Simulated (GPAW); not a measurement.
## Geometry or basis: what sets the conductance of a Ga chain with an S atom bridging one bond

Aim: the conductance of a Ga chain with an S atom bridging one bond after relaxation, and whether geometry, basis or functional moves it most.

Main program and level: GPAW 26.7.0; GPAW LCAO, PAW setups; relaxation of the junction within the symmetry of its start, lead ends held, in the first sound run; inputs show where later runs differ.

**1. Set-up**

The cell holds 13 atoms: 12 Ga and 1 S. Its edges and angles: a = 9.000 Å, b = 9.000 Å, c = 30.800 Å, α = 90.0°, β = 90.0°, γ = 90.0°. Regions: left lead, 6 atoms (6 Ga); channel, 1 atom (1 S); right lead, 6 atoms (6 Ga). Vacuum lies along a and b. The structure is stacked along c, and the current runs across the ab planes.

**2. Relaxing the atoms**

Transmission follows bond lengths closely, so the atoms between the held lead ends are relaxed first, within whatever symmetry the start has.

File run.py:

```python
import json
from ase import Atoms
from ase.constraints import FixAtoms
from ase.optimize import BFGS
from gpaw import GPAW, FermiDirac

device = Atoms(
    ['Ga', 'Ga', 'Ga', 'Ga', 'Ga', 'Ga', 'S', 'Ga', 'Ga', 'Ga', 'Ga', 'Ga', 'Ga'],
    positions=[
        [4.50000, 4.50000, 1.27500],
        [4.50000, 4.50000, 3.82500],
        [4.50000, 4.50000, 6.37500],
        [4.50000, 4.50000, 8.92500],
        [4.50000, 4.50000, 11.47500],
        [4.50000, 4.50000, 14.02500],
        [6.22467, 4.50000, 15.40000],
        [4.50000, 4.50000, 16.77500],
        [4.50000, 4.50000, 19.32500],
        [4.50000, 4.50000, 21.87500],
        [4.50000, 4.50000, 24.42500],
        [4.50000, 4.50000, 26.97500],
        [4.50000, 4.50000, 29.52500]],
    cell=[[9.0, 0.0, 0.0], [0.0, 9.0, 0.0], [0.0, 0.0, 30.8]],
    pbc=True)

device.set_constraint(FixAtoms([0, 1, 2, 3, 4, 8, 9, 10, 11, 12]))
device.calc = GPAW(mode='lcao', basis='dzp', xc='PBE', h=0.18,
                   kpts={'size': (1, 1, 3), 'gamma': True},
                   symmetry={'tolerance': 1e-3, 'extra_ids': [1, 1, 1, 1, 1, 0, 0, 0, 1, 1, 1, 1, 1]},
                   occupations=FermiDirac(0.1), maxiter=250,
                   mixer=dict(beta=0.1, nmaxold=8, weight=100.0),
                   convergence=dict(density=0.0001), txt='relax.txt')
path = []
opt = BFGS(device, maxstep=0.15)
opt.attach(lambda: path.append((device.get_potential_energy(), device.positions.tolist(), device.get_forces().tolist())))
relaxed = bool(opt.run(fmax=0.05, steps=50))
json.dump(dict(relaxed=relaxed, path=path, positions=device.positions.tolist(), moments=device.get_magnetic_moments().tolist(),
               forces=device.get_forces(apply_constraint=False).tolist()), open('result.json', 'w'))
```

On the command line:

```console
$ OMP_NUM_THREADS=1 OPENBLAS_NUM_THREADS=1 python run.py
```

What it wrote:

```text
Step          Energy          fmax
BFGS:    0      -23.133545        2.695298
BFGS:    1      -23.268135        1.548733
BFGS:    2      -23.366993        0.726346
BFGS:    3      -23.395965        0.704992
BFGS:    4      -23.424376        0.568048
BFGS:    5      -23.441079        0.524987
BFGS:    6      -23.451643        0.307149
BFGS:    7      -23.453897        0.113733
BFGS:    8      -23.454486        0.125385
BFGS:    9      -23.458394        0.158674
BFGS:   10      -23.480556        0.444712
BFGS:   11      -23.504810        0.641086
BFGS:   12      -23.534905        0.730880
BFGS:   13      -23.570008        0.788523
BFGS:   14      -23.609624        0.707293
BFGS:   15      -23.643486        0.694123
BFGS:   16      -23.674704        0.526693
BFGS:   17      -23.696139        0.413868
BFGS:   18      -23.708872        0.157339
BFGS:   19      -23.710572        0.045606
```

Elapsed: 13 min, on 1 thread of Arm Neoverse V1, shared host; peak memory 1.4 GiB.

Relaxation path:

```tsv
step	energy less that of the first step (eV)	largest force (eV/Å)
1	0.0000	2.6953
2	-0.1346	1.5487
3	-0.2331	0.7263
4	-0.2616	0.7050
5	-0.2896	0.5680
6	-0.3062	0.5250
7	-0.3167	0.3071
8	-0.3191	0.1137
9	-0.3197	0.1254
10	-0.3239	0.1587
11	-0.3480	0.4447
12	-0.3740	0.6411
13	-0.4054	0.7309
14	-0.4412	0.7885
15	-0.4807	0.7073
16	-0.5136	0.6941
17	-0.5430	0.5267
18	-0.5619	0.4139
19	-0.5716	0.1573
20	-0.5718	0.0456
```

The atoms that moved most (Å):

```tsv
atom	dx	dy	dz	length
Ga8	-1.360	0.000	0.145	1.367
Ga6	-1.360	0.000	-0.145	1.367
S7	-1.298	0.000	0.000	1.298
```

The relaxation lowered the energy of the cell by 0.572 eV (energies extrapolated to zero smearing; the optimiser's log prints free energies). The largest force left on a free atom is 0.046 eV/Å.

**3. Double-zeta polarised basis**

The script solves lead and junction separately, takes H and S in the orbital basis, and joins semi-infinite leads through their self-energies; the dzp basis is the working standard.

This step: GPAW LCAO, PAW setups; Landauer transmission from Green's functions with principal layers (ASE), zero bias (GPAW 26.7.0).

File run.py:

```python
import json
import numpy as np
from ase import Atoms
from ase.transport.calculators import TransportCalculator
from gpaw import GPAW, FermiDirac
from gpaw.lcao.tools import get_lcao_hamiltonian
from scipy.linalg import eigh

# The junction with lead layers at both ends, along the third cell vector
device = Atoms(
    ['Ga', 'Ga', 'Ga', 'Ga', 'Ga', 'Ga', 'S', 'Ga', 'Ga', 'Ga', 'Ga', 'Ga', 'Ga'],
    positions=[
        [4.50000, 4.50000, 1.27500],
        [4.50000, 4.50000, 3.82500],
        [4.50000, 4.50000, 6.37500],
        [4.50000, 4.50000, 8.92500],
        [4.50000, 4.50000, 11.47500],
        [3.14031, 4.50000, 13.87962],
        [4.92673, 4.50000, 15.40000],
        [3.14031, 4.50000, 16.92038],
        [4.50000, 4.50000, 19.32500],
        [4.50000, 4.50000, 21.87500],
        [4.50000, 4.50000, 24.42500],
        [4.50000, 4.50000, 26.97500],
        [4.50000, 4.50000, 29.52500]],
    cell=[[9.0, 0.0, 0.0], [0.0, 9.0, 0.0], [0.0, 0.0, 30.8]],
    pbc=True)

# One principal layer of the lead: the first 3 atoms of the device
lead = Atoms(
    ['Ga', 'Ga', 'Ga'],
    positions=[
        [4.50000, 4.50000, 1.27500],
        [4.50000, 4.50000, 3.82500],
        [4.50000, 4.50000, 6.37500]],
    cell=[[9.0, 0.0, 0.0], [0.0, 9.0, 0.0], [0.0, 0.0, 7.65]],
    pbc=True)

settings = dict(mode='lcao', basis='dzp', xc='PBE', h=0.2,
                occupations=FermiDirac(0.1), maxiter=250,
                mixer=dict(beta=0.1, nmaxold=8, weight=100.0),
                convergence=dict(density=0.0001))
energies = np.arange(-2, 2 + 1e-9, 0.025)
eta = 0.0001
n1, n2 = 1, 1
# k and -k transmit alike, so half of the mesh across the current serves
mesh = [(i, j) for i in range(n1) for j in range(n2) if (i, j) <= (-i % n1, -j % n2)]
weights = np.array([1 if (i, j) == (-i % n1, -j % n2) else 2 for i, j in mesh]) / (n1 * n2)


def ground_state(atoms, size, txt):
    atoms.calc = GPAW(kpts={'size': size, 'gamma': True}, symmetry={'tolerance': 1e-3}, txt=txt, **settings)
    atoms.get_potential_energy()
    return atoms.calc.get_fermi_level()


def blocks(atoms, fermi, points, nz, cells):
    """H - E_F S and S between cell 0 and the cells above it, at each point across the current."""
    kz = np.arange(nz) / nz
    calc = atoms.calc.fixed_density(kpts=[(*k, z) for k in points for z in kz], symmetry='off', txt=None)
    H, S = get_lcao_hamiltonian(calc)
    H = (H - fermi * S).reshape(len(H), len(points), nz, *S.shape[1:])
    S = S.reshape(H.shape[1:])
    phases = [np.exp(-2j * np.pi * kz * R) / nz for R in cells]
    return [(np.einsum('skzij,z->ksij', H, p), np.einsum('kzij,z->kij', S, p)) for p in phases]


def pair(a, b):
    return np.block([[a, b], [b.T.conj(), a]])


def count_channels(h, s, cells, nk=240):
    """Half the number of times that the lead's bands cross each energy, unfolded to its shortest repeat."""
    b = len(h) // cells
    bands = []
    for k in (np.arange(nk + 1) + 0.5) / nk:
        hk, sk = h[:b, :b].copy(), s[:b, :b].copy()
        for R in range(1, cells):
            phase, block = np.exp(2j * np.pi * k * R), slice(R * b, (R + 1) * b)
            hk += h[:b, block] * phase + (h[:b, block] * phase).T.conj()
            sk += s[:b, block] * phase + (s[:b, block] * phase).T.conj()
        w, u = eigh(sk)
        x = u[:, w > 1e-5] / w[w > 1e-5]**0.5  # drop near-dependent combinations
        bands.append(np.r_[eigh(x.T.conj() @ hk @ x, eigvals_only=True), [1e9] * (w <= 1e-5).sum()])
    below = np.array(bands)[:, :, None] < energies
    return (below[1:] != below[:-1]).sum((0, 1)) / 2


fermi_lead = ground_state(lead, (1, 1, 15), 'lead.txt')
fermi_device = ground_state(device, (1, 1, 3), 'device.txt')
T, channels, eigen, tail, misfit, shifts = [], [], [], 0.0, 0.0, []
for first in range(0, len(mesh), 657):
    points = [(i / n1, j / n2) for i, j in mesh[first:first + 657]]
    (H0k, S0k), (H1k, S1k), (H2k, _) = blocks(lead, fermi_lead, points, 5, range(3))
    [(Hk, Sk)] = blocks(device, fermi_device, points, 2, [0])
    tail = max(tail, abs(H2k).max())
    for H0, S0, H1, S1, H, S in zip(H0k, S0k, H1k, S1k, Hk, Sk):
        n = len(S0)
        # Shift the lead onto the potential of the device's first layer
        shift = ((H[:, 0, 0] - H0[:, 0, 0]) / S0[0, 0]).real.mean()
        shifts.append(shift)
        misfit = max(misfit, abs(H[:, :n, :n] - H0 - shift * S0).max())
        Tk, Ck, Ek = [], [], []
        for s in range(len(H)):
            t = s % len(H0)  # a lead without moments serves both spins
            h1, s1 = pair(H0[t] + shift * S0, H1[t] + shift * S1), pair(S0, S1)
            leads = dict(h1=h1, s1=s1, energies=energies, eta=eta, eta1=eta, eta2=eta)
            calc = TransportCalculator(h=H[s], s=S, eigenchannels=3, **leads)
            Tk.append(calc.get_transmission())
            Ek.append(np.sort(calc.eigenchannels_ne, axis=0)[::-1])
            Ck.append(count_channels(h1, s1, 6))
        T.append(Tk)
        channels.append(Ck)
        eigen.append(Ek)
T, channels = np.array(T), np.array(channels)
mean, open_channels = np.einsum('kse,k->se', T, weights), np.einsum('kse,k->se', channels, weights)

print(f'basis functions: device {len(S)}, principal layer {n}')
print(f'Fermi level: lead {fermi_lead:.4f} eV, device {fermi_device:.4f} eV; lead shifted by {np.mean(shifts):.4f} eV')
print(f'largest coupling past the next layer {tail:.2e} eV, largest misfit of the first layer {misfit:.3f} eV')
print('  E-E_F (eV)   ' + 'T (one spin)  channels')
for e, t, c in zip(energies, mean.T, open_channels.T):
    print(f'{e:10.3f}  ', *[f'{x:11.4e}' for x in t], *[f'{x:9.4f}' for x in c])

kT = 8.617333e-5 * 300
fine = np.linspace(energies[0], energies[-1], 4001)
both = np.exp(np.interp(fine, energies, np.log(np.maximum(mean.sum(0) * 2 / len(mean), 1e-30))))
fermi = lambda mu: 1 / (1 + np.exp(np.clip((fine - mu) / kT, -200, 200)))
slope = fermi(0) * (1 - fermi(0)) / kT
G = np.trapezoid(both * slope, fine) / 2
seebeck = -np.trapezoid(both * slope * fine, fine) / (2 * G * 300) * 1e6
print(f'conductance at 300 K: {G:.5g} G0 a cell; thermopower {seebeck:.4g} uV/K')
bias = [0.1, 0.2, 0.5, 1.0, 1.5, 2.0]
current = [38.74 * np.trapezoid(both * (fermi(V / 2) - fermi(-V / 2)), fine) for V in bias]
for V, I in zip(bias, current):
    print(f'current from the zero-bias T(E) at {V} V: {I:.5g} uA')
zero = abs(energies).argmin()
json.dump(dict(energies=energies.tolist(), T=mean.tolist(), channels=open_channels.tolist(), G=G, seebeck=seebeck,
               bias=bias, current=current, tail=tail, misfit=misfit, shift=np.mean(shifts), n_device=len(S), n_lead=n,
               fermi=[fermi_lead, fermi_device], energy=device.get_potential_energy(),
               moments=device.get_magnetic_moments().tolist(), mesh=mesh, weights=weights.tolist(),
               T_k=T[:, :, zero].tolist(), eigen=np.array(eigen[0]).tolist()), open('result.json', 'w'))
```

What it wrote:

```text
basis functions: device 169, principal layer 39
Fermi level: lead -2.8498 eV, device -2.8195 eV; lead shifted by -0.0167 eV
largest coupling past the next layer 6.03e-05 eV, largest misfit of the first layer 0.071 eV
  E-E_F (eV)   T (one spin)  channels
    -2.000    5.4616e-01    1.0000
    -1.975    5.5073e-01    1.0000
    -1.950    5.5482e-01    1.0000
    -1.925    5.5827e-01    1.0000
    -1.900    5.6093e-01    1.0000
    -1.875    5.6256e-01    1.0000
    -1.850    5.6289e-01    1.0000
    -1.825    5.6157e-01    1.0000
    -1.800    5.5814e-01    1.0000
    -1.775    5.5201e-01    1.0000
    -1.750    5.4239e-01    1.0000
    -1.725    5.2826e-01    1.0000
    -1.700    5.0826e-01    1.0000
    -1.675    4.8063e-01    1.0000
    -1.650    4.4310e-01    1.0000
    -1.625    3.9297e-01    1.0000
[...]
1.825    9.5120e-01    3.0000
     1.850    9.5653e-01    3.0000
     1.875    9.6379e-01    3.0000
     1.900    9.7321e-01    3.0000
     1.925    9.8501e-01    3.0000
     1.950    9.9936e-01    3.0000
     1.975    1.0164e+00    3.0000
     2.000    1.0361e+00    3.0000
conductance at 300 K: 0.49875 G0 a cell; thermopower -17.04 uV/K
current from the zero-bias T(E) at 0.1 V: 3.8485 uA
current from the zero-bias T(E) at 0.2 V: 7.6069 uA
current from the zero-bias T(E) at 0.5 V: 17.934 uA
current from the zero-bias T(E) at 1.0 V: 34.144 uA
current from the zero-bias T(E) at 1.5 V: 50.872 uA
current from the zero-bias T(E) at 2.0 V: 69.393 uA
```

Wall time 50 s (1 thread); peak memory 1 GiB.

This step gave:

```yaml
conductance: 0.4988 G₀
thermopower: -17.04 μV/K
largest_coupling_past_the_next_principal_layer: 6.03e-5 eV
largest_misfit_of_the_first_principal_layer: 0.07106 eV
shift_that_aligns_the_lead: -0.01665 eV
basis_functions_of_the_junction: 169
basis_functions_of_a_principal_layer: 39
transmission_at_the_fermi_level_one_spin: 0.5048
open_channels_of_the_lead_at_the_fermi_level_one_spin: 3
```

One spin. Table of transmission, zone mean by energy, zero at the Fermi level:

```tsv
energy (eV)	transmission, zone mean
-2.000	0.546
-1.900	0.561
-1.800	0.558
-1.700	0.508
-1.600	0.327
-1.500	1.5e-5
-1.400	0.129
-1.300	0.308
-1.275	0.318
-1.200	0.294
-1.100	0.203
-1.000	0.106
-0.900	0.0380
-0.800	0.00526
-0.700	0.00125
-0.600	0.0165
-0.500	0.0433
-0.400	0.0767
-0.300	0.113
-0.200	0.197
-0.100	0.362
0.000	0.505
0.100	0.596
0.200	0.661
0.300	0.714
0.400	0.760
0.500	0.803
0.600	0.841
0.700	0.873
0.800	0.901
0.900	0.924
1.000	0.943
1.100	0.958
1.200	0.967
1.300	0.971
1.400	0.970
1.500	0.963
1.600	0.953
1.700	0.945
1.800	0.948
1.900	0.973
2.000	1.04
```

Crossings of the lead's bands, unfolded to its shortest repeat. The open channels, zone mean by energy, zero at the Fermi level:

energy (eV), open channels, zone mean and a bar:
```
   -2.000       1.00 ##########
   -1.900       1.00 ##########
   -1.800       1.00 ##########
   -1.700       1.00 ##########
   -1.600       1.00 ##########
   -1.500       0.00 
   -1.400       1.00 ##########
   -1.300       1.00 ##########
   -1.200       1.00 ##########
   -1.100       1.00 ##########
   -1.000       1.00 ##########
   -0.900       1.00 ##########
   -0.800       1.00 ##########
   -0.700       1.00 ##########
   -0.600       1.00 ##########
   -0.500       1.00 ##########
   -0.400       1.00 ##########
   -0.300       1.00 ##########
   -0.200       3.00 ##############################
   -0.100       3.00 ##############################
    0.000       3.00 ##############################
    0.100       3.00 ##############################
    0.200       3.00 ##############################
    0.300       3.00 ##############################
    0.400       3.00 ##############################
    0.500       3.00 ##############################
    0.600       3.00 ##############################
    0.700       3.00 ##############################
    0.800       3.00 ##############################
    0.900       3.00 ##############################
    1.000       3.00 ##############################
    1.100       3.00 ##############################
    1.200       3.00 ##############################
    1.300       3.00 ##############################
    1.400       3.00 ##############################
    1.500       3.00 ##############################
    1.600       3.00 ##############################
    1.700       3.00 ##############################
    1.800       3.00 ##############################
    1.900       3.00 ##############################
    2.000       3.00 ##############################
```

Not self-consistent under bias; the bias window is split evenly. Table of current through one cell, from the zero-bias transmission by bias:

```tsv
bias (V)	current through one cell, from the zero-bias transmission (μA)
0.100	3.85
0.200	7.61
0.500	17.9
1.000	34.1
1.500	50.9
2.000	69.4
```

Table of transmission of the three most open eigenchannels by energy, zero at the Fermi level:

```tsv
energy (eV)	channel 1	channel 2	channel 3
-2.000	0.546	5.8e-12	0
-1.900	0.561	5.7e-12	0
-1.800	0.558	5.7e-12	0
-1.700	0.508	5.7e-12	0
-1.600	0.327	5.9e-12	0
-1.500	1.5e-5	9.4e-12	0
-1.400	0.129	3.6e-12	0
-1.300	0.308	4.1e-12	0
-1.200	0.294	4.0e-12	0
-1.100	0.203	3.8e-12	0
-1.000	0.106	3.5e-12	0
-0.900	0.0380	2.8e-12	0
-0.800	0.00526	0	0
-0.700	0.00125	1.9e-11	0
-0.600	0.0165	7.1e-12	0
-0.500	0.0433	5.7e-12	0
-0.400	0.0767	4.9e-12	0
-0.300	0.113	1.6e-10	1.1e-10
-0.200	0.169	0.0162	0.0117
-0.100	0.276	0.0501	0.0365
0.000	0.401	0.0543	0.0496
0.100	0.497	0.0524	0.0469
0.200	0.568	0.0517	0.0412
0.300	0.625	0.0504	0.0382
0.400	0.674	0.0494	0.0370
0.500	0.717	0.0492	0.0376
0.600	0.752	0.0494	0.0389
0.700	0.782	0.0501	0.0407
0.800	0.807	0.0513	0.0428
0.900	0.827	0.0528	0.0447
1.000	0.843	0.0548	0.0459
1.100	0.855	0.0570	0.0458
1.200	0.864	0.0596	0.0436
1.300	0.870	0.0624	0.0386
1.400	0.874	0.0653	0.0306
1.500	0.875	0.0683	0.0199
1.600	0.874	0.0713	0.00848
1.700	0.871	0.0742	5.6e-4
1.800	0.866	0.0769	0.00452
1.900	0.861	0.0796	0.0331
2.000	0.854	0.0999	0.0821
```

Couplings past the next layer reach 6.0e-5 eV, small enough to drop; the matrix elements of the cell's first layer differ from the bulk lead's by up to 0.071 eV. That layer keeps its own values in the calculation, and only beyond it is the lead taken as perfect. The Fermi levels of lead and junction count from different zeros of potential, one for each periodic cell; with both set to zero, the small remaining shift is what aligns them. By hand: G = 0.4988 × 77.48 μS = 38.6 μS, a resistance of 25.9 kΩ; at 0.1 V a linear junction would pass 3.86 μA, and the integral over the bias window gives 3.85 μA. Mott's formula, S = -(π²/3)(k_B²T/e) d ln T/dE, has the prefactor 7.33 μV/K·eV at 300 K; T = 0.4746 at -0.025 eV and 0.5315 at 0.025 eV give a slope of 2.26 per eV and S = -16.6 μV/K, beside -17.0 μV/K from the thermal integral, which interpolates the same grid.

(Continued in part 2 of 3.)

[Logs are printed without paths, hosts, clocks, repeated set-up lines and the standing remarks that a program may print on its own settings, such as how far it seeks lower states.]

[Hosts, paths, dates, database ids (printed as entryN), source tags and the programs' standing remarks are cut or masked in the printed files.]
